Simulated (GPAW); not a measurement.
**Screening of a field by 2H-WSeTe monolayer**

How does 2H-WSeTe monolayer screen a perpendicular field?

Main program and level: GPAW 26.7.0; GPAW, PAW setups; layer in a repeated cell with vacuum, relaxation of atoms and in-plane cell, in the first sound run; inputs show where later runs differ.

**1. Set-up**

The cell holds 3 atoms: 1 Te, 1 W and 1 Se. Its edges and angles: a = 3.435 Å, b = 3.435 Å, c = 21.858 Å, α = 90.0°, β = 90.0°, γ = 120.0°. Vacuum lies along c.

**2. Relaxing the atoms**

Forces are removed first; all later runs use this geometry.

The input, run.py:

```python
import json
import numpy as np
from ase import Atoms
from ase.filters import FrechetCellFilter
from ase.optimize import BFGS
from gpaw import GPAW, PW

slab = Atoms(
    ['Te', 'W', 'Se'],
    positions=[
        [-0.00000, 1.98320, 9.00000],
        [0.00000, 0.00000, 11.05793],
        [-0.00000, 1.98320, 12.85755]],
    cell=[[3.435, 0.0, 0.0], [-1.7175, 2.9748, 0.0], [0.0, 0.0, 21.8575]],
    pbc=[True, True, True])

slab.calc = GPAW(mode=PW(600), xc='PBE', kpts={'size': (9, 9, 1), 'gamma': True},
                 occupations={'name': 'fermi-dirac', 'width': 0.05}, nbands='160%',
                 convergence={'density': 1e-05}, maxiter=200,
                 symmetry={'tolerance': 1e-3}, txt='slab.txt')
result = {}
# The in-plane cell is free; stress needs a cell that repeats along all three vectors
path = []
opt = BFGS(FrechetCellFilter(slab, mask=[1, 1, 0, 0, 0, 1]), maxstep=0.2)
opt.attach(lambda: path.append((slab.get_potential_energy(), slab.positions.tolist(), slab.get_forces().tolist())))
result['relaxed'] = bool(opt.run(fmax=0.02, steps=45))
result['path'] = path
result['cell'] = slab.cell.tolist()
print('in-plane lattice', slab.cell.cellpar().round(4)[[0, 1, 5]])
energy = slab.get_potential_energy()
fermi = slab.calc.get_fermi_level()
v = slab.calc.get_electrostatic_potential().mean((0, 1)) - fermi
n = slab.calc.get_pseudo_density().mean((0, 1))
L = slab.cell[2, 2]
z = np.arange(len(v)) * L / len(v)
low, high = slab.positions[:, 2].min(), slab.positions[:, 2].max()
below, above = np.interp([low - 6.8, high + 6.8], z, v)
slopes = [np.interp(x, z, np.gradient(v, z)) for x in (low - 6.8, high + 6.8)]
eps = np.array([[slab.calc.get_eigenvalues(k, s) for k in range(len(slab.calc.get_ibz_k_points()))]
                for s in range(slab.calc.get_number_of_spins())]) - fermi
top, bottom = eps[eps < 0].max(), eps[eps > 0].min()
dipole = slab.get_dipole_moment()[2]
print(f'energy {energy:.4f} eV, Fermi level {fermi:.4f} eV, dipole {dipole:.5f} e A')
print(f'potential 6.8 A off the faces, from the Fermi level: lower {below:.4f} eV, upper {above:.4f} eV')
print(f'slope of the potential there: lower {slopes[0]:.5f}, upper {slopes[1]:.5f} eV/A')
print(f'nearest levels on the mesh: {top:.4f} and {bottom:.4f} eV')
print('magnetic moment', round(slab.get_magnetic_moment(), 3))
result.update(energy=energy, fermi=fermi, dipole=dipole, below=below, above=above, slopes=slopes, edges=[top, bottom],
              z=z.tolist(), v=v.tolist(), n=n.tolist(), positions=slab.positions.tolist(),
              forces=slab.get_forces(apply_constraint=False).tolist(), moments=slab.get_magnetic_moments().tolist())
json.dump(result, open('result.json', 'w'))
```

Run with:

```bash
OMP_NUM_THREADS=1 OPENBLAS_NUM_THREADS=1 python run.py
```

The program printed:

```text
Step          Energy          fmax
BFGS:    0      -18.724262        2.247561
BFGS:    1      -18.872736        1.840179
BFGS:    2      -19.103582        0.788840
BFGS:    3      -19.131217        0.311748
BFGS:    4      -19.136688        0.303065
BFGS:    5      -19.153296        0.238390
BFGS:    6      -19.155301        0.168438
BFGS:    7      -19.156165        0.028074
BFGS:    8      -19.156182        0.003978
in-plane lattice [  3.4326   3.4326 120.    ]
energy -19.1562 eV, Fermi level -0.2130 eV, dipole -0.05271 e A
potential 6.8 A off the faces, from the Fermi level: lower 4.1555 eV, upper 4.3584 eV
slope of the potential there: lower -0.04255, upper -0.04265 eV/A
nearest levels on the mesh: -0.6778 and 0.6804 eV
magnetic moment 0.0
```

The job ended after 8.7 min (1 thread of Arm Neoverse N1, shared host; peak memory 0.4 GiB).

This step gave:

| Item | Value |
| --- | --- |
| dipole along the normal | -0.05271 e·Å |
| levels nearest the Fermi level on the mesh | -0.6778, 0.6804 eV from the Fermi level |

Electrostatic potential energy of an electron (without an applied field's), less the Fermi level, planar mean against z:

z (Å), electrostatic potential energy of an electron (without an applied field's), less the Fermi level, planar mean (eV) and a bar from the least value:
```
        0        4.3 ##############################
        1        4.2 ##############################
        2        4.2 ##############################
        3        4.1 ##############################
        4        4.1 ##############################
        5        4.0 #############################
        6        4.0 #############################
        7        3.8 #############################
        8        1.4 ##########################
        9      -20.6 
       10       -5.7 ##################
       11      -20.1 #
       12       -6.2 #################
       13      -11.5 ###########
       14        3.6 #############################
       15        4.5 ##############################
       16        4.5 ##############################
       17        4.5 ##############################
       18        4.4 ##############################
       19        4.4 ##############################
       20        4.3 ##############################
       21        4.3 ##############################
```

The pseudo valence density, planar mean by z:

```csv
z (Å),"pseudo valence density, planar mean (e/Å³)"
5.5,9.8e-5
6.0,4.0e-4
6.5,0.00162
7.0,0.00660
7.5,0.0274
8.0,0.104
8.5,0.280
9.0,0.178
9.5,0.292
10.0,0.382
10.5,0.532
11.0,1.28
11.5,0.688
12.0,0.441
12.5,0.317
13.0,0.335
13.5,0.191
14.0,0.0486
14.5,0.0108
15.0,0.00246
15.5,5.8e-4
16.0,1.4e-4
16.5,3.5e-5
```

The relaxation lowered the energy of the cell by 0.432 eV (energies extrapolated to zero smearing; the optimiser's log prints free energies). The largest force left on a free atom is 0.0040 eV/Å.

**3. Plane waves, PBE**

With the geometry fixed, the planar mean of the potential gives the vacuum level on each side.

This step: GPAW, PAW setups; slab in vacuum (GPAW 26.7.0).

The cell differs from the one that the last finished run ended in (c 21.858 → 21.495 Å).

Edit run.py of step 2 so:

```diff
@@ -3,4 +3,2 @@
 from ase import Atoms
-from ase.filters import FrechetCellFilter
-from ase.optimize import BFGS
 from gpaw import GPAW, PW
@@ -10,21 +8,14 @@
     positions=[
-        [-0.00000, 1.98320, 9.00000],
-        [0.00000, 0.00000, 11.05793],
-        [-0.00000, 1.98320, 12.85755]],
-    cell=[[3.435, 0.0, 0.0], [-1.7175, 2.9748, 0.0], [0.0, 0.0, 21.8575]],
-    pbc=[True, True, True])
+        [0.00000, 1.98181, 9.00000],
+        [0.00000, 0.00000, 10.86944],
+        [0.00000, 1.98181, 12.49548]],
+    cell=[[3.43259, -0.0, 0.0], [-1.7163, 2.97272, 0.0], [0.0, 0.0, 21.4955]],
+    pbc=[True, True, False])
 
-slab.calc = GPAW(mode=PW(600), xc='PBE', kpts={'size': (9, 9, 1), 'gamma': True},
+slab.calc = GPAW(mode=PW(400), xc='PBE', kpts={'size': (9, 9, 1), 'gamma': True},
                  occupations={'name': 'fermi-dirac', 'width': 0.05}, nbands='160%',
                  convergence={'density': 1e-05}, maxiter=200,
+                 poissonsolver={'dipolelayer': 'xy'},
                  symmetry={'tolerance': 1e-3}, txt='slab.txt')
 result = {}
-# The in-plane cell is free; stress needs a cell that repeats along all three vectors
-path = []
-opt = BFGS(FrechetCellFilter(slab, mask=[1, 1, 0, 0, 0, 1]), maxstep=0.2)
-opt.attach(lambda: path.append((slab.get_potential_energy(), slab.positions.tolist(), slab.get_forces().tolist())))
-result['relaxed'] = bool(opt.run(fmax=0.02, steps=45))
-result['path'] = path
-result['cell'] = slab.cell.tolist()
-print('in-plane lattice', slab.cell.cellpar().round(4)[[0, 1, 5]])
 energy = slab.get_potential_energy()
```

The program printed:

```text
energy -19.1222 eV, Fermi level -0.1490 eV, dipole -0.03858 e A
potential 6.8 A off the faces, from the Fermi level: lower 3.9228 eV, upper 4.6029 eV
slope of the potential there: lower 0.00004, upper -0.00004 eV/A
nearest levels on the mesh: -0.6781 and 0.6807 eV
magnetic moment 0.0
```

It took 35 s on 1 thread; peak memory 0.19 GiB.

Numbers from this step:

* dipole along the normal: -0.03858 e·Å
* levels nearest the Fermi level on the mesh: -0.6781, 0.6807 eV from the Fermi level
* upper work function: 4.603 eV
* lower work function: 3.923 eV
* upper ionisation energy: 5.281 eV

Electrostatic potential energy of an electron (without an applied field's), less the Fermi level, planar mean against z:

```csv
z (Å),"electrostatic potential energy of an electron (without an applied field's), less the Fermi level, planar mean (eV)"
0,4.26
1,3.92
2,3.92
3,3.92
4,3.92
5,3.92
6,3.91
7,3.67
8,-0.283
9,-22.8
10,-5.24
11,-19.3
12,-8.54
13,-5.77
14,4.04
15,4.57
16,4.60
17,4.60
18,4.60
19,4.60
20,4.60
21,4.60
```

The pseudo valence density, planar mean oscillates, so the rows of the table below give means over windows of 1 Å about each position, cut where the curve ends. Its maxima inside the range that stand out by 2 % of the span (Å: e/Å³): 8.4: 0.304, 11.0: 1.26, 12.9: 0.358. Its minima: 9.0: 0.114, 12.5: 0.212.

Table of pseudo valence density, planar mean by z; means over each step:

```csv
z (Å),"pseudo valence density, planar mean (e/Å³)"
5,6.0e-5
6,9.7e-4
7,0.0159
8,0.171
9,0.232
10,0.458
11,0.961
12,0.406
13,0.259
14,0.0412
15,0.00212
16,1.1e-4
```

The layer is gapped, so the Fermi level lies somewhere inside the gap, set by smearing and numerics, and these work functions are no property of the material; the band edges below the vacuum level are. The potential is flat to 4.5e-5 eV/Å where it is read, so the vacuum is wide enough.

**4. Field on**

A uniform field along the normal polarises the slab; the atoms stay fixed, so this is the electronic response alone.

Edit run.py of step 3 so:

```diff
@@ -4,2 +4,3 @@
 from gpaw import GPAW, PW
+from gpaw.external import ConstantElectricField
 
@@ -18,2 +19,3 @@
                  poissonsolver={'dipolelayer': 'xy'},
+                 external=ConstantElectricField(-0.2, [0, 0, 1]),
                  symmetry={'tolerance': 1e-3}, txt='slab.txt')
```

The program printed:

```text
energy -19.1366 eV, Fermi level -0.1320 eV, dipole -0.10524 e A
potential 6.8 A off the faces, from the Fermi level: lower 3.3066 eV, upper 5.1729 eV
slope of the potential there: lower 0.00004, upper -0.00004 eV/A
nearest levels on the mesh: -0.6769 and 0.6792 eV
magnetic moment 0.0
```

Wall time 2 min (1 thread); peak memory 0.27 GiB.

Numbers from this step:

```
dipole along the normal                                         : -0.1052 e·Å
levels nearest the Fermi level on the mesh                      : -0.6769, 0.6792 eV from the Fermi level
potential below the slab, the applied field's own ramp left out : 3.307 eV from the Fermi level
potential above the slab, the applied field's own ramp left out : 5.173 eV from the Fermi level
```

Table of electrostatic potential energy of an electron (without an applied field's), less the Fermi level, planar mean by z:

```csv
z (Å),"electrostatic potential energy of an electron (without an applied field's), less the Fermi level, planar mean (eV)"
0,4.24
1,3.31
2,3.31
3,3.31
4,3.31
5,3.31
6,3.29
7,3.07
8,-0.795
9,-23.2
10,-5.39
11,-19.3
12,-8.30
13,-5.34
14,4.58
15,5.14
16,5.17
17,5.17
18,5.17
19,5.17
20,5.17
21,5.17
```

The dipole is now -0.105 e Å, against -0.039 in the run without a field.

**5. In a field**

Edit run.py of step 4 so:

```diff
@@ -19,3 +19,3 @@
                  poissonsolver={'dipolelayer': 'xy'},
-                 external=ConstantElectricField(-0.2, [0, 0, 1]),
+                 external=ConstantElectricField(-0.1, [0, 0, 1]),
                  symmetry={'tolerance': 1e-3}, txt='slab.txt')
```

The program printed:

```text
energy -19.1277 eV, Fermi level -0.1399 eV, dipole -0.07180 e A
potential 6.8 A off the faces, from the Fermi level: lower 3.6139 eV, upper 4.8871 eV
slope of the potential there: lower 0.00004, upper -0.00004 eV/A
nearest levels on the mesh: -0.6775 and 0.6799 eV
magnetic moment 0.0
```

It took 1.9 min on 1 thread; peak memory 0.27 GiB.

Numbers from this step:

| Quantity | Value |
| --- | --- |
| dipole along the normal | -0.07180 e·Å |
| levels nearest the Fermi level on the mesh | -0.6775, 0.6799 eV from the Fermi level |
| potential below the slab, the applied field's own ramp left out | 3.614 eV from the Fermi level |
| potential above the slab, the applied field's own ramp left out | 4.887 eV from the Fermi level |

Electrostatic potential energy of an electron (without an applied field's), less the Fermi level, planar mean against z:

```csv
z (Å),"electrostatic potential energy of an electron (without an applied field's), less the Fermi level, planar mean (eV)"
0,4.25
1,3.61
2,3.61
3,3.61
4,3.61
5,3.61
6,3.60
7,3.37
8,-0.540
9,-23.0
10,-5.32
11,-19.3
12,-8.42
13,-5.55
14,4.31
15,4.85
16,4.89
17,4.89
18,4.89
19,4.89
20,4.89
21,4.89
```

The dipole is now -0.0718 e Å, against -0.039 in the run without a field.

**6. Field on**

Edit run.py of step 5 so:

```diff
@@ -19,3 +19,3 @@
                  poissonsolver={'dipolelayer': 'xy'},
-                 external=ConstantElectricField(-0.1, [0, 0, 1]),
+                 external=ConstantElectricField(-0.05, [0, 0, 1]),
                  symmetry={'tolerance': 1e-3}, txt='slab.txt')
```

The program printed:

```text
energy -19.1246 eV, Fermi level -0.1443 eV, dipole -0.05507 e A
potential 6.8 A off the faces, from the Fermi level: lower 3.7681 eV, upper 4.7448 eV
slope of the potential there: lower 0.00004, upper -0.00004 eV/A
nearest levels on the mesh: -0.6778 and 0.6803 eV
magnetic moment 0.0
```

Wall time 1.9 min (1 thread); peak memory 0.27 GiB.

**7. In a field**

Edit run.py of step 6 so:

```diff
@@ -19,3 +19,3 @@
                  poissonsolver={'dipolelayer': 'xy'},
-                 external=ConstantElectricField(-0.05, [0, 0, 1]),
+                 external=ConstantElectricField(0.05, [0, 0, 1]),
                  symmetry={'tolerance': 1e-3}, txt='slab.txt')
```

The program printed:

```text
energy -19.1207 eV, Fermi level -0.1539 eV, dipole -0.02163 e A
potential 6.8 A off the faces, from the Fermi level: lower 4.0779 eV, upper 4.4614 eV
slope of the potential there: lower 0.00003, upper -0.00004 eV/A
nearest levels on the mesh: -0.6784 and 0.6811 eV
magnetic moment 0.0
```

Run time: 1.9 min. Hardware: 1 thread; peak memory 0.27 GiB.

**8. In a field**

Edit run.py of step 7 so:

```diff
@@ -19,3 +19,3 @@
                  poissonsolver={'dipolelayer': 'xy'},
-                 external=ConstantElectricField(0.05, [0, 0, 1]),
+                 external=ConstantElectricField(0.1, [0, 0, 1]),
                  symmetry={'tolerance': 1e-3}, txt='slab.txt')
```

The program printed:

```text
energy -19.1201 eV, Fermi level -0.1591 eV, dipole -0.00490 e A
potential 6.8 A off the faces, from the Fermi level: lower 4.2334 eV, upper 4.3203 eV
slope of the potential there: lower 0.00003, upper -0.00004 eV/A
nearest levels on the mesh: -0.6787 and 0.6814 eV
magnetic moment 0.0
```

The job ended after 2 min (1 thread; peak memory 0.27 GiB).

The dipole is now -0.00490 e Å, against -0.039 in the run without a field.

**9. In a field**

Edit run.py of step 8 so:

```diff
@@ -19,3 +19,3 @@
                  poissonsolver={'dipolelayer': 'xy'},
-                 external=ConstantElectricField(0.1, [0, 0, 1]),
+                 external=ConstantElectricField(0.2, [0, 0, 1]),
                  symmetry={'tolerance': 1e-3}, txt='slab.txt')
```

The program printed:

```text
energy -19.1212 eV, Fermi level -0.1704 eV, dipole 0.02859 e A
potential 6.8 A off the faces, from the Fermi level: lower 4.5460 eV, upper 4.0391 eV
slope of the potential there: lower 0.00003, upper -0.00004 eV/A
nearest levels on the mesh: -0.6792 and 0.6823 eV
magnetic moment 0.0
```

Run time: 2 min. Hardware: 1 thread; peak memory 0.27 GiB.

(Continued in part 2 of 2.)

[Logs are printed without paths, hosts, clocks, repeated set-up lines and the standing remarks that a program may print on its own settings, such as how far it seeks lower states.]

[Hosts, paths, dates, database ids (printed as entryN), source tags and the programs' standing remarks are cut or masked in the printed files.]
